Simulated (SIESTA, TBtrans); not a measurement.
# 15 atomic layers of Ge(001) between CoSi2(001) leads (relaxed at zero bias, lead layers held): electron transport

A study of how the conductance of 15 atomic layers of Ge(001) between CoSi2(001) leads (relaxed at zero bias, lead layers held) changes with the level of theory. The current runs along the third cell vector; the first and last atoms are layers of the leads.

Method: PBE, numerical atomic orbitals (DZP), PseudoDojo norm-conserving files converted to PSML; other levels are named step by step, in the first sound run; inputs show where later runs differ, in SIESTA 5.4.2 and TBtrans 5.4.2.

### Step 1. The starting structure

The cell holds 53 atoms: 12 Co, 26 Si and 15 Ge. Its edges and angles: a = 3.818 Å, b = 3.818 Å, c = 56.594 Å, α = 90.0°, β = 90.0°, γ = 90.0°. Regions: left electrode layer, 12 atoms (4 Co and 8 Si); scattering region, 29 atoms (4 Co, 10 Si and 15 Ge); right electrode layer, 12 atoms (4 Co and 8 Si). The structure's axis is c.

### Step 2. Relaxing the channel

The cell was put together by a script, and a conductance hangs on how the channel binds, so the channel relaxes first, in a cell of fixed length. The input lists the atoms that are held; the electrode layers are among them, since they must match the electrode run.

The input, RELAX.fdf:

```
SystemLabel RELAX
NumberOfAtoms 53
NumberOfSpecies 3
%block ChemicalSpeciesLabel
  1 27 Co
  2 14 Si
  3 32 Ge
%endblock ChemicalSpeciesLabel
LatticeConstant 1.0 Ang
%block LatticeVectors
  3.818377 0.000000 0.000000
  0.000000 3.818377 0.000000
  0.000000 0.000000 56.594000
%endblock LatticeVectors
AtomicCoordinatesFormat Ang
%block AtomicCoordinatesAndAtomicSpecies
  0.000000 0.000000 0.675000 1
  1.909188 0.000000 2.025000 2
  0.000000 1.909188 2.025000 2
  1.909188 1.909188 3.375000 1
  1.909188 0.000000 4.725000 2
  0.000000 1.909188 4.725000 2
  0.000000 0.000000 6.075000 1
  1.909188 0.000000 7.425000 2
  0.000000 1.909188 7.425000 2
  1.909188 1.909188 8.775000 1
  1.909188 0.000000 10.125000 2
  0.000000 1.909188 10.125000 2
  0.000000 0.000000 11.475000 1
  1.909188 0.000000 12.825000 2
  0.000000 1.909188 12.825000 2
  1.909188 1.909188 14.175000 1
  1.909188 0.000000 15.525000 2
  0.000000 1.909188 15.525000 2
  0.000000 0.000000 16.975000 3
  1.909188 0.000000 18.496000 3
  1.909188 1.909188 20.017000 3
  0.000000 1.909188 21.538000 3
  0.000000 0.000000 23.059000 3
  1.909188 0.000000 24.580000 3
  1.909188 1.909188 26.101000 3
  0.000000 1.909188 27.622000 3
  0.000000 0.000000 29.143000 3
  1.909188 0.000000 30.664000 3
  1.909188 1.909188 32.185000 3
  0.000000 1.909188 33.706000 3
  0.000000 0.000000 35.227000 3
  1.909188 0.000000 36.748000 3
  1.909188 1.909188 38.269000 3
  1.909188 0.000000 39.719000 2
  0.000000 1.909188 39.719000 2
  0.000000 0.000000 41.069000 1
  1.909188 0.000000 42.419000 2
  0.000000 1.909188 42.419000 2
  1.909188 1.909188 43.769000 1
  1.909188 0.000000 45.119000 2
  0.000000 1.909188 45.119000 2
  0.000000 0.000000 46.469000 1
  1.909188 0.000000 47.819000 2
  0.000000 1.909188 47.819000 2
  1.909188 1.909188 49.169000 1
  1.909188 0.000000 50.519000 2
  0.000000 1.909188 50.519000 2
  0.000000 0.000000 51.869000 1
  1.909188 0.000000 53.219000 2
  0.000000 1.909188 53.219000 2
  1.909188 1.909188 54.569000 1
  1.909188 0.000000 55.919000 2
  0.000000 1.909188 55.919000 2
%endblock AtomicCoordinatesAndAtomicSpecies
XC.Functional GGA
XC.Authors PBE
PAO.BasisSize DZP
PAO.EnergyShift 0.01 Ry
PAO.SplitNorm 0.15
Mesh.Cutoff 200 Ry
ElectronicTemperature 1200 K
Spin non-polarized
MaxSCFIterations 70
SCF.MustConverge true
SCF.DM.Tolerance 0.001
SCF.H.Tolerance 0.01 eV
SCF.Mixer.Method Pulay
SCF.Mixer.Weight 0.06
SCF.Mixer.History 8
WriteMullikenPop 1
%block kgrid.MonkhorstPack
  3 0 0 0.0
  0 3 0 0.0
  0 0 1 0.0
%endblock kgrid.MonkhorstPack
MD.TypeOfRun Broyden
MD.Steps 14
MD.MaxForceTol 0.1 eV/Ang
MD.MaxDispl 0.15 Ang
Geometry.Must.Converge false
WriteForces true
WriteMDXmol true
%block Geometry.Constraints
  atom [1 -- 12]
  atom [42 -- 53]
%endblock Geometry.Constraints
```

Command:

```console
$ OMP_NUM_THREADS=1 mpirun -n 8 siesta RELAX.fdf > relax.out
```

Output:

```text
[set-up: chosen lines alone; mixer, timer, moment and ruler lines and repeats of a warning are left out throughout]
                           *  WELCOME TO SIESTA  *
reinit: Reading from file RELAX.fdf
reinit: System Label: RELAX
Semicore shell(s) with  8 electrons included in the valence for Co
Semicore shell(s) with 10 electrons included in the valence for Ge
%block PAO.Basis                 # Define Basis set
# WARNING: This information might be incomplete!
Co                    5                    # Species label, number of l-shells
 n=3   0   1                         # n, l, Nzeta
   2.290
   1.000
 n=4   0   2                         # n, l, Nzeta
   6.393      4.640
   1.000      1.000
 n=3   1   1                         # n, l, Nzeta
   2.537
   1.000
 n=4   1   1                         # n, l, Nzeta
   6.393
   1.000
 n=3   2   2                         # n, l, Nzeta
   3.921      2.439
   1.000      1.000
Si                    2                    # Species label, number of l-shells
 n=3   0   2                         # n, l, Nzeta
   5.392      3.847
   1.000      1.000
 n=3   1   2 P   1                   # n, l, Nzeta, Polarization, NzetaPol
   6.844      4.952
   1.000      1.000
Ge                    4                    # Species label, number of l-shells
 n=4   0   2                         # n, l, Nzeta
   5.264      3.748
   1.000      1.000
 n=4   1   2                         # n, l, Nzeta
   6.996      5.083
   1.000      1.000
 n=3   2   1                         # n, l, Nzeta
   2.782
   1.000
 n=4   2   1                         # n, l, Nzeta
   6.996
   1.000
%endblock PAO.Basis
siesta: System type = bulk
initatomlists: Number of atoms, orbitals, and projectors:     53   836   954
redata: Spin configuration                          = none
redata: Mesh Cutoff                                 =   200.0000 Ry
redata: Max. number of SCF Iter                     =       70
Total number of electrons:   518.000000
siesta: k-grid: Number of k-points = 5
  [ 1 -- 12 ]
  [ 42 -- 53 ]
                        Begin Broyden opt. move =      0
Attempting to read DM from file... Failed...
InitMesh: MESH = 36 x 36 x 486 = 629856
InitMesh: Mesh cutoff (required, used) =   200.000   203.814 Ry
[...]
iscf     Eharris(eV)        E_KS(eV)     FreeEng(eV)     dDmax    Ef(eV) dHmax(eV)
   scf:    1   -88564.495343   -89175.356675   -89176.660993  1.643638 -3.510510 35.841538
   scf:    2   -87126.370200   -88601.042526   -88601.498325  0.426921 -3.975717236.975231
   scf:    3   -89606.401122   -89261.494999   -89262.331933  0.120904 -3.965690 83.673895
   scf:    4   -89351.807307   -89372.976919   -89373.702231  0.213403 -4.093368 18.858905
   scf:    5   -89389.784873   -89390.073545   -89390.749248  0.086733 -4.112567 15.433790
   scf:    6   -89341.270161   -89378.806185   -89379.432108  0.085460 -4.158480 39.465977
   scf:    7   -89394.168437   -89396.794178   -89397.407999  0.062998 -4.176724 10.578765
   scf:    8   -89398.801296   -89398.523966   -89399.110252  0.017578 -4.210841  2.401244
   scf:    9   -89398.706794   -89398.657461   -89399.244850  0.009623 -4.218428  2.219280
   scf:   10   -89398.855743   -89398.780021   -89399.368643  0.007059 -4.223134  1.411141
   scf:   11   -89399.251490   -89399.023767   -89399.618542  0.020173 -4.230515  1.053769
   scf:   12   -89399.606048   -89399.333337   -89399.941500  0.036667 -4.238719  0.829215
[... 133 or more further cycles, with the geometry moves between them ...]
   scf:    1   -89390.078276   -89397.339910   -89397.881145  0.015706 -4.199457 17.229699
   scf:    2  1570189.213436   463310.894754   463310.224931  4.393391 -3.222385**********
   scf:    3   -89646.663386   -89395.147093   -89395.657363  4.393770 -4.186810 22.337443
   scf:    4   -89397.544695   -89399.041894   -89399.567882  0.022731 -4.169759 13.206571
   scf:    5   -89400.015552   -89400.292750   -89400.815430  0.021376 -4.184848  7.798612
   scf:    6   -89401.007350   -89400.772755   -89401.303134  0.008719 -4.181352  3.728702
   scf:    7   -89400.863151   -89400.823422   -89401.353419  0.001403 -4.179310  2.960921
   scf:    8   -89400.987525   -89400.923317   -89401.453647  0.001247 -4.176775  1.589528
   scf:    9   -89400.967038   -89400.954540   -89401.485687  0.001400 -4.174334  0.426336
   scf:   10   -89400.957417   -89400.957013   -89401.488196  0.000281 -4.173461  0.058344
   scf:   11   -89400.957033   -89400.957031   -89401.488253  0.000087 -4.173418  0.034721
   scf:   12   -89400.957065   -89400.957059   -89401.488291  0.000093 -4.173404  0.009271
SCF Convergence by DM+H criterion
max |DM_out - DM_in|         :     0.0000931556
max |H_out - H_in|      (eV) :     0.0092706418
SCF cycle converged after 12 iterations
[...]
siesta: E_KS(eV) =           -89400.9571
[...]
Max    0.088244    constrained
[...]
outcoor: Relaxed atomic coordinates (Ang):
[...]
siesta: Final energy (eV):
siesta:  Band Struct. =  -13572.886121
siesta:       Kinetic =   50735.705210
siesta:       Hartree =   31530.171558
siesta:         Edftu =       0.000000
siesta:       Eso     =       0.000000
siesta:    Ext. field =       0.000000
siesta:         Exch. =  -18170.935187
siesta:         Corr. =   -1042.053000
siesta:     Bulk bias =       0.000000
siesta:   Exch.-corr. =  -19212.988188
siesta:  Ion-electron = -113339.560531
siesta:       Ion-ion =  -39114.285108
siesta:       Ekinion =       0.000000
siesta: D3 dispersion =       0.000000
siesta:         Total =  -89400.957059
siesta:         Fermi =      -4.173404
[...]
WARNING: BASIS_ENTHALPY and BASIS_HARRIS_ENTHALPY files are deprecated. They will be removed in future releases.
[...]
Job completed
Job completed
```

Wall time 25 min (8 MPI ranks of Arm Neoverse N1, shared host); peak memory 2.1 GiB.

Step by step:

```tsv
step	energy less that of the first step (eV)
1	0.0000
2	-0.4576
3	-0.9708
4	-1.0747
5	-1.2217
7	-1.3474
8	-1.3682
9	-1.4023
10	-1.4197
11	-1.4404
```

The atoms that moved most (Å):

```tsv
atom	dx	dy	dz	length
Si34	0.000	0.000	0.289	0.289
Si17	0.000	0.000	-0.274	0.274
Ge32	0.000	0.000	-0.205	0.205
Ge20	0.000	0.000	0.204	0.204
Ge31	0.000	0.000	-0.192	0.192
Ge21	0.000	0.000	0.191	0.191
Ge30	0.000	0.000	-0.160	0.160
Si37	0.000	0.000	0.158	0.158
```

Numbers from this step:

```yaml
free_energy: -89401.4883 eV
fermi_energy: -4.173 eV
orbitals: 836
largest_force_component_on_a_free_atom: 0.08824 eV/Å
geometry_steps: 12
```

The path lists 10 of the run's 12 geometries, picked evenly, with step numbers rebuilt afterwards that can be off by one. From the first geometry to the last the energy changes by -1.44 eV.

### Step 3. Bulk run of the lead

This step: PBE, numerical atomic orbitals (DZP), PseudoDojo norm-conserving files converted to PSML; periodic bulk run (SIESTA 5.4.2).

System of this step: principal layer of the lead. The cell holds 12 atoms: 4 Co and 8 Si. Cell: a = 3.818 Å, b = 3.818 Å, c = 10.800 Å, α = 90.0°, β = 90.0°, γ = 90.0°. The structure's axis is c.

First the electrode alone: a periodic run of one principal layer, saved for the self-energies. Its Fermi level is the reference for all that follows.

The input, ELEC.fdf:

```
SystemLabel ELEC
NumberOfAtoms 12
NumberOfSpecies 3
%block ChemicalSpeciesLabel
  1 27 Co
  2 14 Si
  3 32 Ge
%endblock ChemicalSpeciesLabel
LatticeConstant 1.0 Ang
%block LatticeVectors
  3.818377 0.000000 0.000000
  0.000000 3.818377 0.000000
  0.000000 0.000000 10.800000
%endblock LatticeVectors
AtomicCoordinatesFormat Ang
%block AtomicCoordinatesAndAtomicSpecies
  0.000000 0.000000 0.675000 1
  1.909188 0.000000 2.025000 2
  0.000000 1.909188 2.025000 2
  1.909188 1.909188 3.375000 1
  1.909188 0.000000 4.725000 2
  0.000000 1.909188 4.725000 2
  0.000000 0.000000 6.075000 1
  1.909188 0.000000 7.425000 2
  0.000000 1.909188 7.425000 2
  1.909188 1.909188 8.775000 1
  1.909188 0.000000 10.125000 2
  0.000000 1.909188 10.125000 2
%endblock AtomicCoordinatesAndAtomicSpecies
XC.Functional GGA
XC.Authors PBE
PAO.BasisSize DZP
PAO.EnergyShift 0.01 Ry
PAO.SplitNorm 0.15
Mesh.Cutoff 300 Ry
ElectronicTemperature 300 K
Spin non-polarized
MaxSCFIterations 200
SCF.MustConverge true
SCF.DM.Tolerance 0.0001
SCF.H.Tolerance 0.001 eV
SCF.Mixer.Method Pulay
SCF.Mixer.Weight 0.05
SCF.Mixer.History 10
WriteMullikenPop 1
%block kgrid.MonkhorstPack
  6 0 0 0.0
  0 6 0 0.0
  0 0 10 0.0
%endblock kgrid.MonkhorstPack
Diag.ParallelOverK true
TS.HS.Save true
TS.DE.Save true
```

Command:

```console
$ OMP_NUM_THREADS=1 mpirun -n 8 siesta ELEC.fdf > periodic.lead.out
```

Output:

```text
[set-up: chosen lines alone; mixer, timer, moment and ruler lines and repeats of a warning are left out throughout]
                           *  WELCOME TO SIESTA  *
reinit: Reading from file ELEC.fdf
reinit: System Label: ELEC
Semicore shell(s) with  8 electrons included in the valence for Co
Semicore shell(s) with 10 electrons included in the valence for Ge
%block PAO.Basis                 # Define Basis set
# WARNING: This information might be incomplete!
Co                    5                    # Species label, number of l-shells
 n=3   0   1                         # n, l, Nzeta
   2.290
   1.000
 n=4   0   2                         # n, l, Nzeta
   6.393      4.640
   1.000      1.000
 n=3   1   1                         # n, l, Nzeta
   2.537
   1.000
 n=4   1   1                         # n, l, Nzeta
   6.393
   1.000
 n=3   2   2                         # n, l, Nzeta
   3.921      2.439
   1.000      1.000
Si                    2                    # Species label, number of l-shells
 n=3   0   2                         # n, l, Nzeta
   5.392      3.847
   1.000      1.000
 n=3   1   2 P   1                   # n, l, Nzeta, Polarization, NzetaPol
   6.844      4.952
   1.000      1.000
Ge                    4                    # Species label, number of l-shells
 n=4   0   2                         # n, l, Nzeta
   5.264      3.748
   1.000      1.000
 n=4   1   2                         # n, l, Nzeta
   6.996      5.083
   1.000      1.000
 n=3   2   1                         # n, l, Nzeta
   2.782
   1.000
 n=4   2   1                         # n, l, Nzeta
   6.996
   1.000
%endblock PAO.Basis
siesta: System type = bulk
initatomlists: Number of atoms, orbitals, and projectors:     12   180   216
redata: Spin configuration                          = none
redata: Mesh Cutoff                                 =   300.0000 Ry
redata: Max. number of SCF Iter                     =      200
Total number of electrons:   100.000000
siesta: k-grid: Number of k-points = 204
Attempting to read DM from file... Failed...
InitMesh: MESH = 40 x 40 x 120 = 192000
InitMesh: Mesh cutoff (required, used) =   300.000   303.294 Ry
[...]
iscf     Eharris(eV)        E_KS(eV)     FreeEng(eV)     dDmax    Ef(eV) dHmax(eV)
   scf:    1   -17337.696139   -17514.183386   -17514.199638  1.616699 -3.500146 27.262870
   scf:    2   -17588.814300   -17556.386877   -17556.396606  0.120697 -4.031516 16.271260
   scf:    3   -17582.157859   -17578.273047   -17578.280207  0.138075 -4.720386  1.188243
   scf:    4   -17575.956640   -17577.640749   -17577.646735  0.072906 -4.859478  2.788748
   scf:    5   -17578.757928   -17578.605517   -17578.612808  0.067756 -4.715268  0.025849
   scf:    6   -17578.592844   -17578.600794   -17578.608200  0.001456 -4.706260  0.224586
   scf:    7   -17578.601970   -17578.605176   -17578.612412  0.003162 -4.719783  0.080013
   scf:    8   -17578.605386   -17578.605283   -17578.612524  0.000053 -4.719427  0.072191
   scf:    9   -17578.605794   -17578.605732   -17578.613014  0.000480 -4.716278  0.003783
mix: Pulay -- inversion failed, > SVD [rank/size] 4 / 8
   scf:   10   -17578.605729   -17578.605731   -17578.613016  0.000027 -4.716100  0.000216
SCF Convergence by DM+H criterion
max |DM_out - DM_in|         :     0.0000272362
max |H_out - H_in|      (eV) :     0.0002156837
SCF cycle converged after 10 iterations
[...]
siesta: E_KS(eV) =           -17578.6057
[...]
Max    0.000006    constrained
[...]
siesta: Final energy (eV):
siesta:  Band Struct. =   -2894.602774
siesta:       Kinetic =    7741.934275
siesta:       Hartree =    6488.259039
siesta:         Edftu =       0.000000
siesta:       Eso     =       0.000000
siesta:    Ext. field =       0.000000
siesta:         Exch. =   -3214.544565
siesta:         Corr. =    -186.559259
siesta:     Bulk bias =       0.000000
siesta:   Exch.-corr. =   -3401.103824
siesta:  Ion-electron =  -20954.285507
siesta:       Ion-ion =   -7453.409713
siesta:       Ekinion =       0.000000
siesta: D3 dispersion =       0.000000
siesta:         Total =  -17578.605731
siesta:         Fermi =      -4.716100
[...]
WARNING: BASIS_ENTHALPY and BASIS_HARRIS_ENTHALPY files are deprecated. They will be removed in future releases.
[...]
Mulliken Atomic Populations:
Atom #   charge [q] valence [e]  Species
     1     0.385377   16.614623  Co
     2    -0.192689    4.192689  Si
     3    -0.192689    4.192689  Si
     4     0.385377   16.614623  Co
     5    -0.192689    4.192689  Si
     6    -0.192689    4.192689  Si
     7     0.385377   16.614623  Co
     8    -0.192689    4.192689  Si
     9    -0.192689    4.192689  Si
    10     0.385377   16.614623  Co
    11    -0.192689    4.192689  Si
    12    -0.192689    4.192689  Si
--------------------
 Total    -0.000000
[...]
Job completed
Job completed
```

The job ended after 30 s (8 MPI ranks; peak memory 1.7 GiB).

This step gave:

- free energy: -17578.6130 eV
- Fermi energy: -4.716 eV
- orbitals: 180
- largest coupling past the next principal layer: 0 eV

SIESTA lists orbital radii in bohr. The longest on the lead's atoms, 6.84 bohr, is 3.62 Å, so two such orbitals overlap up to 7.24 Å; the nearest atoms of layers two apart are 12.30 Å apart. The projectors of the pseudopotentials let the Hamiltonian reach a little farther than the overlap.

The open system couples each principal layer to its neighbours alone. The stored Hamiltonian has no element past the next layer.

(Part 1 of 3 ends here.)

[Logs are printed without paths, hosts, clocks, repeated set-up lines and the standing remarks that a program may print on its own settings, such as how far it seeks lower states.]

[Hosts, paths, dates, database ids (printed as entryN), source tags and the programs' standing remarks are cut or masked in the printed files.]

[The hand estimate by Mott's formula is printed only where it lies within 25 % of the full integral.]
